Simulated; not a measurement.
# The germanene bilayer (AB) between two gates, part 2 of 2

Aim: screening and gap of the neutral germanene bilayer (AB) between oppositely charged gates.

Plane-wave DFT, PBE-D3(BJ), built-in PAW.

So far. Step 5 (Gated layer, displacement field 1.09 V/nm): Of the bands kept, 2 cross the Fermi level on this path.

**6. Gated layer, displacement field 2.17 V/nm**

Contents of input.yaml:

```yaml
crystal:
  lattice:
    - [4.0075073899, 0.0, 0.0]
    - [-2.0037536949, 3.4706032055, 0.0]
    - [0.0, 0.0, 38.6843774425]
  atoms:
    - { symbol: Ge, position: [0.6666666667, 0.3333333333, 0.4446239319] }
    - { symbol: Ge, position: [0.3333333333, 0.6666666667, 0.4636562116] }
    - { symbol: Ge, position: [0.0, 0.0, 0.5363437884] }
    - { symbol: Ge, position: [0.6666666667, 0.3333333333, 0.5553760681] }
  periodic: [true, true, false]
  symmetry: { detect: true }
kpoints:
  mp_grid: { grid: [42, 42, 1] }
  band_path:
    path: [[0, 0, 0], [0.5, 0, 0], [0.33333333, 0.33333333, 0], [0, 0, 0]]
    npoints: 16
hamiltonian:
  xc: pbe
  dispersion: d3bj
scf:
  occupations: { method: fermi_dirac, width: 0.05 }
  convergence: { dr2_threshold: 1.0e-10 }
output:
  forces: true
  eigenvalues: true
  dos: { projected: true, e_range: [-3, 3], de: 0.01 }
  write_potential: true
  write_density: true
  volumetric_format: npy
  elf: true
external_charges:
  - { charge: 0, barrier: 10, axis: 3, height: 25.984, sigma: 0.25 }
  - { charge: -0.01669, axis: 3, height: 27.484, sigma: 0.5 }
  - { charge: 0, barrier: 10, axis: 3, height: 12.7, sigma: 0.25 }
  - { charge: 0.01669, axis: 3, height: 11.2, sigma: 0.5 }
```

On the command line:

```
dft run input.yaml --threads 4 --pin off --max-ram 6144MiB --backend cpu --events-out ev --progress --plain --runs-dir out
```

The job ended after 2.3 min (4 threads of Arm Neoverse V1, shared host; peak memory 2.3 GiB; 9.3 min of CPU time).

There is no gap.

**7. Gated layer, displacement field 4.34 V/nm**

input.yaml, as its differences from that of step 6:

```diff
@@ -33,4 +33,4 @@
   - { charge: 0, barrier: 10, axis: 3, height: 25.984, sigma: 0.25 }
-  - { charge: -0.01669, axis: 3, height: 27.484, sigma: 0.5 }
+  - { charge: -0.03338, axis: 3, height: 27.484, sigma: 0.5 }
   - { charge: 0, barrier: 10, axis: 3, height: 12.7, sigma: 0.25 }
-  - { charge: 0.01669, axis: 3, height: 11.2, sigma: 0.5 }
+  - { charge: 0.03338, axis: 3, height: 11.2, sigma: 0.5 }
```

Run time: 2.3 min. Hardware: 4 threads; peak memory 2.3 GiB; 9.3 min of CPU time.

There is no gap.

**8. The series together**

This step: plane-wave DFT, PBE-D3(BJ), built-in PAW; response to a displacement field between two gates.

The potential behind each gate is read from every run and counted from the uncharged case.

This step gave:

| Item | Value |
| --- | --- |
| electrostatic distance between the gates | 9.379 Å |
| geometric distance between the gates | 16.28 Å |

Electron's potential behind the upper gate less behind the lower, less the value without field. Table of step of the electron's potential energy between the gates by displacement field D/eps0:

```
displacement field D/eps0 (V/nm)  step of the electron's potential energy between the gates (eV)
                            0.00                                                               0
                            0.54                                                           0.510
                            1.09                                                            1.02
                            2.17                                                            2.04
                            4.34                                                            4.07
```

By hand: 4.34 V/nm over the 16.28 Å between the sheets would give 7.07 V in vacuum; the run has 4.07 V, as over 9.38 Å.

**9. Varying the input**

This step: plane-wave DFT, PBE-D3(BJ), built-in PAW.

A run with a changed input: it repeats the earlier run at 0.543 V/nm with scf.occupations.width from 0.05 removed, scf.occupations.method from fermi_dirac to tetrahedron_uncorrected, kpoints.mp_grid.grid from [42, 42, 1] to [21, 21, 1] and basis.xc_grid to 1.

input.yaml, the sections that differ from step 7:

```yaml
kpoints:
  mp_grid: { grid: [21, 21, 1] }
  band_path:
    path: [[0, 0, 0], [0.5, 0, 0], [0.33333333, 0.33333333, 0], [0, 0, 0]]
    npoints: 16
scf:
  occupations: { method: tetrahedron_uncorrected }
  convergence: { dr2_threshold: 1.0e-10 }
output:
  forces: true
  eigenvalues: true
  write_potential: true
  write_density: true
  volumetric_format: npy
external_charges:
  - { charge: 0, barrier: 10, axis: 3, height: 25.984, sigma: 0.25 }
  - { charge: -0.004173, axis: 3, height: 27.484, sigma: 0.5 }
  - { charge: 0, barrier: 10, axis: 3, height: 12.7, sigma: 0.25 }
  - { charge: 0.004173, axis: 3, height: 11.2, sigma: 0.5 }
basis:
  xc_grid: 1
# crystal, hamiltonian: as in step 7
```

It took 43 s on 4 threads; peak memory 1.1 GiB.

```
                                                                                quantity  this run  earlier run  difference
potential beyond the upper barrier and gate, less the barrier, from the Fermi level (eV)     4.808        4.777       0.031
```

It moves by +0.0306 eV.

The change shows in the results, which are not taken further.

**10. A changed input**

Another changed input: it repeats the earlier run at 0.543 V/nm with basis.ecutwfc to 40.4 Ry and kpoints.mp_grid.grid from [42, 42, 1] to [28, 28, 1].

input.yaml, as its differences from that of step 9:

```diff
@@ -13,3 +13,3 @@
 kpoints:
-  mp_grid: { grid: [21, 21, 1] }
+  mp_grid: { grid: [28, 28, 1] }
   band_path:
@@ -21,3 +21,3 @@
 scf:
-  occupations: { method: tetrahedron_uncorrected }
+  occupations: { method: fermi_dirac, width: 0.05 }
   convergence: { dr2_threshold: 1.0e-10 }
@@ -35,2 +35,2 @@
 basis:
-  xc_grid: 1
+  ecutwfc: "40.4 Ry"
```

Elapsed: 1.8 min, on 4 threads; peak memory 2 GiB; 7.3 min of CPU time.

```
                                                                                quantity  this run  earlier run  difference
potential beyond the upper barrier and gate, less the barrier, from the Fermi level (eV)     4.778        4.777      6.0e-4
```

Nothing in the table moves by 0.01 in its unit.

The change did no harm here.

**11. Results**

```json
{
 "gap with uncharged gates": "none",
 "electrostatic distance between the gates": "9.38 Å",
 "geometric distance between the gates": "16.3 Å",
 "gap at 4.34 V/nm": "none"
}
```

What this shows: The stack has no gap, with or without a field of 4.3 V/nm. The layers screen the field: the voltage is that of a vacuum gap 6.9 Å narrower than the real distance. The gates are charged sheets behind model barriers, not atoms. Gaps are the smaller of those on the path and on the mesh; band edges between these points would make them smaller still. Spin-orbit coupling is left out.

[Logs are printed without paths, hosts, clocks, repeated set-up lines and the standing remarks that a program may print on its own settings, such as how far it seeks lower states.]

[Hosts, paths, dates, database ids (printed as entryN), source tags and the programs' standing remarks are cut or masked in the printed files.]

[Maps of the electrostatic potential energy from the program leave out the sawtooth potential of an applied field or a dipole correction, so their vacuum need not be flat; planar profiles and work functions include it.]
